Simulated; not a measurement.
# Phonons of Ir-Ag-Ir stack of (111) layers

Question: is the lattice of Ir-Ag-Ir stack of (111) layers stable, and if so, what are its coupling constant and resistivity?

Method: DFT PBEsol, scalar-relativistic, plane waves, PAW; PAW set soft_1.

**1. Starting point**

The cell holds 3 atoms: 2 Ir and 1 Ag. Its edges and angles: a = 2.892 Å, b = 2.892 Å, c = 15.723 Å, α = 90.0°, β = 90.0°, γ = 120.0°. Vacuum lies along c.

**2. Relaxing cell and atoms**

The structure is brought to rest under this functional.

The input, input.yaml:

```yaml
crystal:
  lattice:
    - [2.89207, 0.0, 0.0]
    - [-1.44603, 2.5046, 0.0]
    - [0.0, 0.0, 15.72273]
  atoms:
    - { symbol: Ir, position: [0.0, 0.0, 0.34981213] }
    - { symbol: Ag, position: [0.33333333, 0.66666667, 0.5] }
    - { symbol: Ir, position: [0.66666667, 0.33333333, 0.65018787] }
  periodic: [true, true, false]
kpoints:
  mp_grid: { grid: [12, 12, 1] }
hamiltonian:
  xc: pbesol
  pseudopotentials: { kind: paw, paw: { folder: soft_1 }, xc_functional: pbe }
scf:
  occupations: { method: gaussian, width: 0.1 }
output:
  forces: true
  stress: true
  eigenvalues: true
relax:
  adjacent_minimum: "off"
  f_tol: 0.005
  max_steps: 80
  cell: { stress_2d_tol: 0.02 }
```

The run is started by

```console
dft run input.yaml --threads 4 --pin off --max-ram 12288MiB --backend cpu --events-out ev --progress --plain --runs-dir out
```

Numbers of over 12 decimals in the logs are rounded to 6 here.

Output:

```text
Warning: crystal.periodic: the lattice vector that does not repeat stood 0.000° off the slab's normal, 15.723 Å along it as the deck builds it. The run solves the slab on a vector along the normal, 33.245 Å long, with every atom where it was (on the deck's vector they left 11.00 Å outside them, and the widest stretch free of ions among them is 2.36 Å). A fractional position that the run reports is one of the run's ce [...]
crystal.periodic: the lattice vector that does not repeat stood 0.000° off the slab's normal, 15.723 Å along it as the deck builds it. The run solves the slab on a vector along the normal, 33.245 Å long, with every atom where it was (on the deck's vector they left 11.00 Å outside them, and the widest stretch free of ions among them is 2.36 Å). A fractional position that the run reports is one of the run's cell, which [...]
Engine: dft, aarch64-unknown-linux-gnu
Pseudopotentials: kind: paw
Pseudopotential: Ir, paw, valence charge 17, recommended cutoff 420 eV (normal), soft_1/Ir.paw
Pseudopotential: Ag, paw, valence charge 19, recommended cutoff 420 eV (normal), soft_1/Ag.paw
Functional definition: PBEsol
  exchange = pbesol_x
  correlation = pbesol_c
Crystal: 3 atoms, lattice volume = 240.813 Å³
Basis set: ecut = 420 eV, 4707 PW (Γ), exchange–correlation on 40×40×450 points (8 copies of the dense FFT grid, shifted against one another)
Bands: 32, of which v1, the nominal top of the filled ones, is band 27 counted from 1 (26 counted from 0)
Symmetry: 12 space group operations
Space group: P-3m1 (ITA 164), of the structure as read, at distance tolerance 6.2e-5 Å
k-points: 19 of 144
Non-local potential: Ir, projectors of the file, l = 0: 3, l = 1: 2, l = 2: 2, l = 3: 1
Non-local potential: Ag, projectors of the file, l = 0: 3, l = 1: 2, l = 2: 2, l = 3: 1
PAW form: soft (Blöchl's): semilocal exchange-correlation on the pseudo side does not see the compensation charge
PAW frozen core: Ir, regenerated for the run's functional, and the local potential with it (the file was generated under x = pbe(κ = 0.804, μ = 0.219515), c = pbe(β = 0.066725))
PAW frozen core: Ag, regenerated for the run's functional, and the local potential with it (the file was generated under x = pbe(κ = 0.804, μ = 0.219515), c = pbe(β = 0.066725))
PAW one-centre angular grid: Ir, 590 points (default); XC on 64 Gauss nodes
PAW one-centre angular grid: Ag, 590 points (default); XC on 64 Gauss nodes
Initial density: superposition of atomic densities (neutral atoms: chi_scale 0, normalization atom)
Initial wavefunctions: pseudopotential atomic-orbital guess
Functional: x = pbesol(κ = 0.804, μ = 0.123457), c = pbesol(β = 0.046)
SCF iter   1: F=—  HF=-31120.341588 eV  |F-HF|=—  |Δ(HF+E_count)|=         —  Δρ=5.64e-2  dr2=1.55e1  ethr=3.10e-3  ⟨swp⟩=15.4  Hψ=4599  notcnv=0
preconditioner: auto → LDOS  [metal: Δε(μ)=0.054 eV  Ē_g=5.730 eV  σ=0.100 eV  W_gap=0.29  n_scr=22 (ndim 8)  ℏωp=12.9 eV  f_vac=0.731  D(μ)=11.39/eV (n_scr^D=120)  β→1.0]
SCF iter   2: F=—  HF=-31120.009033 eV  |F-HF|=—  |Δ(HF+E_count)|=   3.33e-1  Δρ=2.90e-2  dr2=1.12e1  ethr=3.10e-3  ⟨swp⟩=3.4  Hψ=1522  notcnv=0  defer=12
SCF iter   3: F=—  HF=-31119.550599 eV  |F-HF|=—  |Δ(HF+E_count)|=   4.58e-1  Δρ=3.30e-2  dr2=5.49e0  ethr=3.10e-3  ⟨swp⟩=3.3  Hψ=1498  notcnv=0  defer=12
SCF iter   4: F=—  HF=-31119.181427 eV  |F-HF|=—  |Δ(HF+E_count)|=   3.69e-1  Δρ=1.45e-2  dr2=1.93e0  ethr=3.10e-3  ⟨swp⟩=2.7  Hψ=1137  notcnv=0  defer=12
SCF iter   5: F=—  HF=-31119.012900 eV  |F-HF|=—  |Δ(HF+E_count)|=   1.69e-1  Δρ=6.26e-3  dr2=3.45e-1  ethr=3.10e-3  ⟨swp⟩=2.6  Hψ=817  notcnv=0  defer=12
SCF iter   6: F=—  HF=-31118.990409 eV  |F-HF|=—  |Δ(HF+E_count)|=   2.25e-2  Δρ=9.10e-4  dr2=3.66e-3  ethr=6.51e-4  ⟨swp⟩=2.8  Hψ=1126  notcnv=0  defer=12
SCF iter   7: F=—  HF=-31118.992875 eV  |F-HF|=—  |Δ(HF+E_count)|=   2.47e-3  Δρ=4.36e-4  dr2=9.83e-4  ethr=6.90e-6  ⟨swp⟩=3.7  Hψ=1538  notcnv=0  defer=12
SCF iter   8: F=—  HF=-31118.992787 eV  |F-HF|=—  |Δ(HF+E_count)|=   8.72e-5  Δρ=2.26e-4  dr2=9.70e-5  ethr=1.85e-6  ⟨swp⟩=3.4  Hψ=1229  notcnv=0  defer=12
SCF iter   9: F=—  HF=-31118.992759 eV  |F-HF|=—  |Δ(HF+E_count)|=   2.88e-5  Δρ=6.42e-5  dr2=1.54e-5  ethr=1.83e-7  ⟨swp⟩=3.6  Hψ=1380  notcnv=0  defer=12
SCF iter  10: F=—  HF=-31118.992760 eV  |F-HF|=—  |Δ(HF+E_count)|=   1.47e-6  Δρ=1.83e-5  dr2=9.26e-7  ethr=2.90e-8  ⟨swp⟩=3.4  Hψ=1265  notcnv=0  defer=12
SCF iter  11: F=-31118.992760 eV  HF=-31118.992760 eV  |F-HF|=1.34e-8  |Δ(HF+E_count)|=   4.66e-8  Δρ=3.76e-6  dr2=9.62e-8  ethr=1.89e-10  ⟨swp⟩=16.4  Hψ=4555  notcnv=0
SCF 1 converged in 11 iterations: F = -31118.992760 eV  dr2 = 9.62e-8
  greatest PAW one-centre occupation: 1.001 electrons in one spin orbital (limit 2), on the Ag atom at site 1 (counted from 0), in its partial waves of l = 0
relax step   1: F+E_penalty+E_count = -31118.99276008 eV  Δ(F+E_penalty+E_count) = +0.000e0 eV  max|allowed force component| = 5.894e-1 eV/Å  Δτ_max = 0.0000 Å  P = -29.814 N/m  Ω = 240.813 Å³  fix = [c, alpha, beta]  reactions: c -0.000 N/m  (11 SCF iters, dr2 threshold 1.00e-7 eV, accepted)
Crystal: 3 atoms, lattice volume = 217.906 Å³
Basis set: ecut = 420 eV, 4269 PW (Γ), exchange–correlation on 40×40×450 points (8 copies of the dense FFT grid, shifted against one another)
Initial density: handed on by an earlier stage of this run
Initial wavefunctions: those handed on with the density
iter 1 solved again at ethr=2.14e-4 eV; its pass at ethr=3.10e-3 eV (dr2=1.13e-1 eV) is discarded
SCF iter   1: F=—  HF=-31120.090841 eV  |F-HF|=—  |Δ(HF+E_count)|=         —  Δρ=6.53e-3  dr2=1.15e-1  ethr=2.14e-4  ⟨swp⟩=2.2  Hψ=5126  notcnv=0
preconditioner: auto → LDOS  [metal: Δε(μ)=0.003 eV  Ē_g=6.978 eV  σ=0.100 eV  W_gap=0.02  n_scr=22 (ndim 8)  ℏωp=13.5 eV  f_vac=0.740  D(μ)=8.70/eV (n_scr^D=58)  β→1.0]
SCF iter   2: F=—  HF=-31120.074263 eV  |F-HF|=—  |Δ(HF+E_count)|=   1.66e-2  Δρ=3.55e-3  dr2=5.46e-2  ethr=2.14e-4  ⟨swp⟩=3.3  Hψ=1309  notcnv=0
SCF iter   3: F=—  HF=-31120.069918 eV  |F-HF|=—  |Δ(HF+E_count)|=   4.34e-3  Δρ=2.53e-3  dr2=2.00e-2  ethr=1.03e-4  ⟨swp⟩=2.6  Hψ=1105  notcnv=0  defer=2
SCF iter   4: F=—  HF=-31120.068455 eV  |F-HF|=—  |Δ(HF+E_count)|=   1.46e-3  Δρ=1.25e-3  dr2=1.68e-2  ethr=3.78e-5  ⟨swp⟩=3.3  Hψ=1262  notcnv=0  defer=2
SCF iter   5: F=—  HF=-31120.066806 eV  |F-HF|=—  |Δ(HF+E_count)|=   1.65e-3  Δρ=6.53e-4  dr2=2.98e-3  ethr=3.17e-5  ⟨swp⟩=2.1  Hψ=764  notcnv=0  defer=2
SCF iter   6: F=—  HF=-31120.066740 eV  |F-HF|=—  |Δ(HF+E_count)|=   6.61e-5  Δρ=1.46e-4  dr2=9.46e-5  ethr=5.62e-6  ⟨swp⟩=2.9  Hψ=1088  notcnv=0  defer=4
[...]
SCF iter  10: F=-31120.427080 eV  HF=-31120.427080 eV  |F-HF|=2.81e-9  |Δ(HF+E_count)|=   3.98e-8  Δρ=2.16e-6  dr2=1.74e-8  ethr=3.08e-10  ⟨swp⟩=6.3  Hψ=2986  notcnv=0
SCF 3 converged in 10 iterations: F = -31120.427080 eV  dr2 = 1.74e-8
relax step   3: F+E_penalty+E_count = -31120.42707972 eV  Δ(F+E_penalty+E_count) = -3.604e-1 eV  max|allowed force component| = 4.884e-1 eV/Å  Δτ_max = 0.0896 Å  P = +6.392 N/m  Ω = 196.160 Å³  energy of the carried Pulay correction = +3.575e-3 eV  fix = [c, alpha, beta]  reactions: c +0.000 N/m  (10 SCF iters, dr2 threshold 3.00e-7 eV, accepted)
[...]
relax step   4: F+E_penalty+E_count = -31120.47354991 eV  Δ(F+E_penalty+E_count) = -4.647e-2 eV  max|allowed force component| = 7.647e-2 eV/Å  Δτ_max = 0.0541 Å  P = -0.716 N/m  Ω = 199.475 Å³  energy of the carried Pulay correction = +3.285e-3 eV  fix = [c, alpha, beta]  reactions: c -0.000 N/m  (8 SCF iters, dr2 threshold 3.00e-7 eV, accepted)
[...]
relax step   5: F+E_penalty+E_count = -31120.47557425 eV  Δ(F+E_penalty+E_count) = -2.024e-3 eV  max|allowed force component| = 1.213e-2 eV/Å  Δτ_max = 0.0225 Å  P = +0.117 N/m  Ω = 198.558 Å³  energy of the carried Pulay correction = +3.365e-3 eV  fix = [c, alpha, beta]  reactions: c +0.000 N/m  (7 SCF iters, dr2 threshold 3.00e-7 eV, accepted)
[...]
relax step   6: F+E_penalty+E_count = -31120.47561605 eV  Δ(F+E_penalty+E_count) = -4.180e-5 eV  max|allowed force component| = 1.996e-4 eV/Å  Δτ_max = 0.0031 Å  P = +0.008 N/m  Ω = 198.679 Å³  energy of the carried Pulay correction = +3.354e-3 eV  fix = [c, alpha, beta]  reactions: c +0.000 N/m  (7 SCF iters, dr2 threshold 1.58e-8 eV, accepted)
[...]
relax step   7: F+E_penalty+E_count = -31120.47153391 eV  Δ(F+E_penalty+E_count) = +4.082e-3 eV  max|allowed force component| = 3.709e-4 eV/Å  Δτ_max = 0.0000 Å  P = +0.023 N/m  Ω = 198.679 Å³  fix = [c, alpha, beta]  reactions: c +0.000 N/m  stress off target by 2.30e-2 N/m on what of the cell is left free  SCF on the basis re-selected at this cell (its energy is not comparable with the rows above)  (9 SCF iters)
[...]
relax step   8: F+E_penalty+E_count = -31120.47153192 eV  Δ(F+E_penalty+E_count) = +1.990e-6 eV  max|allowed force component| = 7.947e-5 eV/Å  Δτ_max = 0.0000 Å  P = -0.002 N/m  Ω = 198.694 Å³  energy of the carried Pulay correction = -2.302e-6 eV  fix = [c, alpha, beta]  reactions: c -0.000 N/m  (5 SCF iters, dr2 threshold 6.09e-10 eV, accepted)
iter 1 solved again at ethr=3.94e-7 eV; its pass at ethr=3.10e-3 eV (dr2=2.09e-4 eV) is discarded
SCF iter   1: F=—  HF=-31120.471554 eV  |F-HF|=—  |Δ(HF+E_count)|=         —  Δρ=1.59e-6  dr2=2.89e-9  ethr=3.94e-7  ⟨swp⟩=6.5  Hψ=7978  notcnv=0
eigensolver tolerance schedule: the retry pair's looser diagonalisation over-reported the residual by 72208.31 of it (diagonalisation noise at an unbounded share of the residual, at the tolerance the schedule requests for it); recorded, not acted on — ethr = c·dr2/N_el stays at c = 1.0e-1
SCF iter   2: F=—  HF=-31120.471533 eV  |F-HF|=—  |Δ(HF+E_count)|=   2.09e-5  Δρ=1.95e-6  dr2=8.05e-9  ethr=5.46e-12  ⟨swp⟩=8.4  Hψ=3296  notcnv=0
SCF iter   3: F=—  HF=-31120.471533 eV  |F-HF|=—  |Δ(HF+E_count)|=   4.19e-9  Δρ=9.77e-7  dr2=8.73e-10  ethr=5.46e-12  ⟨swp⟩=3.1  Hψ=1178  notcnv=0
SCF iter   4: F=—  HF=-31120.471533 eV  |F-HF|=—  |Δ(HF+E_count)|=  5.09e-10  Δρ=6.83e-7  dr2=5.45e-10  ethr=1.65e-12  ⟨swp⟩=2.7  Hψ=1099  notcnv=0
SCF iter   5: F=—  HF=-31120.471533 eV  |F-HF|=—  |Δ(HF+E_count)|=  8.00e-11  Δρ=5.15e-7  dr2=3.27e-10  ethr=1.03e-12  ⟨swp⟩=1.8  Hψ=860  notcnv=0
SCF iter   6: F=—  HF=-31120.471533 eV  |F-HF|=—  |Δ(HF+E_count)|=  1.06e-10  Δρ=3.25e-7  dr2=1.37e-10  ethr=1.00e-12  ⟨swp⟩=1.2  Hψ=697  notcnv=0
SCF iter   7: F=—  HF=-31120.471533 eV  |F-HF|=—  |Δ(HF+E_count)|=  1.67e-10  Δρ=1.51e-7  dr2=5.38e-11  ethr=1.00e-12  ⟨swp⟩=2.2  Hψ=915  notcnv=0
SCF iter   8: F=—  HF=-31120.471533 eV  |F-HF|=—  |Δ(HF+E_count)|=  6.18e-11  Δρ=1.20e-7  dr2=2.44e-11  ethr=1.00e-12  ⟨swp⟩=1.1  Hψ=628  notcnv=0
SCF iter   9: F=—  HF=-31120.471533 eV  |F-HF|=—  |Δ(HF+E_count)|=  1.24e-10  Δρ=7.54e-8  dr2=7.20e-12  ethr=1.00e-12  ⟨swp⟩=1.7  Hψ=784  notcnv=0
SCF iter  10: F=-31120.471533 eV  HF=-31120.471533 eV  |F-HF|=6.18e-11  |Δ(HF+E_count)|=  9.09e-11  Δρ=1.35e-8  dr2=6.73e-13  ethr=1.00e-12  ⟨swp⟩=12.9  Hψ=4874  notcnv=0
SCF 9 converged in 10 iterations: F = -31120.471533 eV  dr2 = 6.73e-13
relax step   9: F+E_penalty+E_count = -31120.47153298 eV  Δ(F+E_penalty+E_count) = -1.053e-6 eV  max|allowed force component| = 8.066e-5 eV/Å  Δτ_max = 0.0000 Å  P = -0.002 N/m  Ω = 198.694 Å³  fix = [c, alpha, beta]  reactions: c -0.000 N/m  stress off target by 1.57e-3 N/m on what of the cell is left free  SCF on the basis re-selected at this cell (its energy is not comparable with the rows above)  (10 SCF iters)
basis re-selected at this cell: Δ(F+E_penalty+E_count) = -1.053e-6 eV, ΔP = -0.000 N/m vs the last step (what re-selecting the basis moved, of the pressure what is left beyond the Pulay correction that the steps carried, after the strain that the cell walked since its last selection, with what the two solves' SCF thresholds leave and, on support functions, any second-order correction that the steps lacked; it is no m [...]
SCF converged after 10 iterations
Free energy (F): -31120.471533 eV
Harris-Foulkes:  -31120.471533 eV  (|F-HF|=6.18e-11)
Internal energy: -31120.448204 eV  (E = F + TS)
E sigma→0 (E₀):  -31120.459868 eV
Entropy (-TS):   -0.023329 eV (-7.776 meV/atom)
Fermi energy:    -6.106360 eV
--- Per-component energies (eV) ---
  E_band       = -1891.452542
  E_kinetic    = 1545.616410
  E_local      = -259386.143219  (includes V_loc(G=0)·N_el)
  E_nonlocal   = 422.890240
  E_hartree    = 128651.456845
  E_xc         = -613.864772
  E_vxc        = -710.630309  (∫ρ·V_xc dr)
  E_paw        = -22148.112765  (= ΣΔE_a)
  E_vpaw       = -1066.100277  (= ΣTr[D̂ρ^β])
  E_aug_tail   = 0.001101  (compensation charges beyond the density's cutoff)
  E_ewald      = 120406.854520
  E_core_change = 0.853436  (= ΣΔE_core)
  E_smearing   = -0.023329  (= −TS)
  E_closure    = -0.000000  (closes the sum)
  Σ components = -31120.471533   (vs F -31120.471533, Δ=0.00e0)
--- Forces (eV/Å), atoms counted from 1 ---
  atom   1  Ir    -0.00000000     0.00000000     0.00008066
  atom   2  Ag     0.00000000     0.00000000     0.00000000
  atom   3  Ir     0.00000000     0.00000000    -0.00008066
  max |Σ_I F_I| component: 4.63e-18 eV/Å
--- 2D stress c σ (N/m, compression-positive) ---
       -0.001568      -0.000000       0.000000
       -0.000000      -0.001568      -0.000000
        0.000000      -0.000000      -0.000000
  P = ½ c Tr σ = -0.0016 N/m
--- Band table (eV; the first three rows and the last of 19) ---
  k-point 0: bands = [... 23 lower, -8.5659, -8.5659, -7.0183, -5.8701, -5.4186, -5.4186, -5.3260, -5.3260, ... 1 higher]
  k-point 1: bands = [... 23 lower, -8.5302, -8.3812, -7.2762, -6.7708, -5.4852, -5.3909, -5.2539, -4.3202, ... 1 higher]
  k-point 2: bands = [... 23 lower, -7.8058, -7.7592, -7.7240, -7.6979, -5.6693, -5.5577, -4.8907, -2.9821, ... 1 higher]
  k-point 18: bands = [... 23 lower, -8.4865, -7.7179, -6.3171, -6.3171, 0.0770, 0.0770, 1.2207, 2.0455, ... 1 higher]
--- Relaxed structure (7 steps of the walk, 7 accepted, 2 SCFs on fresh bases) ---
  F+E_penalty+E_count = -31120.47153298 eV   max|allowed force component| = 8.066e-5 eV/Å   (the final SCF, on the basis selected at the relaxed cell)
  cell:  # Å, volume = 198.6939 Å³
    - [2.627004, -2.62217627155664e-6, 0]
    - [-1.313500, 2.275054, 0]
    - [0, 0, 33.245453]
  atoms:
    - { symbol: Ir, position: [6.771027332611154e-19, -6.771003920232125e-19, 0.162679] }
    - { symbol: Ag, position: [0.333333, 0.666667, 0.236464] }
    - { symbol: Ir, position: [0.666667, 0.333333, 0.310249] }
```

Wall time 29 s (4 threads of Arm Neoverse V1, shared host); peak memory 0.62 GiB; 1.9 min of CPU time.

The steps of the relaxation:

```
step  energy less that of the first step (eV)  largest force component (eV/Å)  volume (Å³)
   1                                   0.0000                          0.5894       240.81
   2                                  -1.0740                          0.3241       217.91
   3                                  -1.4343                          0.4884       196.16
   4                                  -1.4808                          0.0765       199.47
   5                                  -1.4828                          0.0121       198.56
   6                                  -1.4829                          0.0002       198.68
  7*                                  -1.4788                          0.0004       198.68
   8                                  -1.4788                          0.0001       198.69
  9*                                  -1.4788                          0.0001       198.69
```

Relaxation steps marked * repeat the geometry before them on a plane-wave basis chosen anew for their cell, so energy and pressure can jump there.

Forces are held to the 12 operations that the run works with; a distortion that breaks them can't arise in this run.

```
cell as run  before  after  change
      a (Å)   2.892  2.627  -9.2 %
      b (Å)   2.892  2.627  -9.2 %
```

The atoms that moved most (Å, along periodic axes as changes of fractional coordinates times the final cell, across vacuum about the mean position):

```
atom     dx     dy      dz  length
 Ir3  0.000  0.000   0.092   0.092
 Ir1  0.000  0.000  -0.092   0.092
```

The relaxed structure:

```xyz
3
Lattice="2.6270 0.0000 0.0000 -1.3135 2.2751 0.0000 0.0000 0.0000 33.2455" Properties=species:S:1:pos:R:3
Ir    0.0000    0.0000    5.4084
Ag    0.0000    1.5167    7.8614
Ir    1.3135    0.7583   10.3144
```

Numbers from this step:

| Property | Result |
| --- | --- |
| metallic on mesh | yes |
| gap on the k-mesh | 0 eV |

The relaxation ends with a largest force component of 8.1e-5 eV/Å.

**3. Tight relaxation**

No force is left; the cell is relaxed once more with another smearing and tight thresholds.

input.yaml, the sections that differ from step 2:

```yaml
crystal:
  lattice:
    - [2.6270042695, -2.6222e-06, 0.0]
    - [-1.3134998639, 2.2750537443, 0.0]
    - [0.0, 0.0, 33.2454533171]
  atoms:
    - { symbol: Ir, position: [0.0, 0.0, 0.1626794302] }
    - { symbol: Ag, position: [0.3333333333, 0.6666666667, 0.2364643648] }
    - { symbol: Ir, position: [0.6666666667, 0.3333333333, 0.3102492993] }
  periodic: [true, true, false]
scf:
  occupations: { method: methfessel_paxton, width: 0.2 }
relax:
  adjacent_minimum: "off"
  f_tol: 0.001
  max_steps: 60
  cell: { stress_2d_tol: 0.002 }
# kpoints, hamiltonian, output: as in step 2
```

Output:

```text
[the first part of the log is left out]
  E_paw        = -22148.125163  (= ΣΔE_a)
  E_vpaw       = -1066.121620  (= ΣTr[D̂ρ^β])
  E_aug_tail   = 0.001100  (compensation charges beyond the density's cutoff)
  E_ewald      = 120427.564322
  E_core_change = 0.853436  (= ΣΔE_core)
  E_smearing   = -0.003761  (= −TS)
  E_closure    = 0.000000  (closes the sum)
  Σ components = -31120.461418   (vs F -31120.461418, Δ=0.00e0)
[...]
--- 2D stress c σ (N/m, compression-positive) ---
        0.000128       0.000000       0.000000
        0.000000       0.000128      -0.000000
        0.000000      -0.000000       0.000000
  P = ½ c Tr σ = 0.0001 N/m
--- Band table (eV; the first three rows and the last of 19) ---
[...]
--- Relaxed structure (5 steps of the walk, 5 accepted, 1 SCFs on fresh bases) ---
[...]
cell:  # Å, volume = 198.6279 Å³
    - [2.626568, -2.621740363672702e-6, 0]
    - [-1.313282, 2.274676, 0]
    - [0, 0, 33.2454533171]
  atoms:
    - { symbol: Ir, position: [0, 0, 0.162645] }
    - { symbol: Ag, position: [0.333333, 0.666667, 0.236464] }
    - { symbol: Ir, position: [0.666667, 0.333333, 0.310284] }
```

Elapsed: 16 s, on 4 threads; peak memory 0.57 GiB; 61 s of CPU time.

Little changed from the start: no atom moved by 0.005 Å and no cell edge by 0.1 %.

(Part 1 of 3 ends here.)

[Logs are printed without paths, hosts, clocks, repeated set-up lines and the standing remarks that a program may print on its own settings, such as how far it seeks lower states.]

[Hosts, paths, dates, database ids (printed as entryN), source tags and the programs' standing remarks are cut or masked in the printed files.]
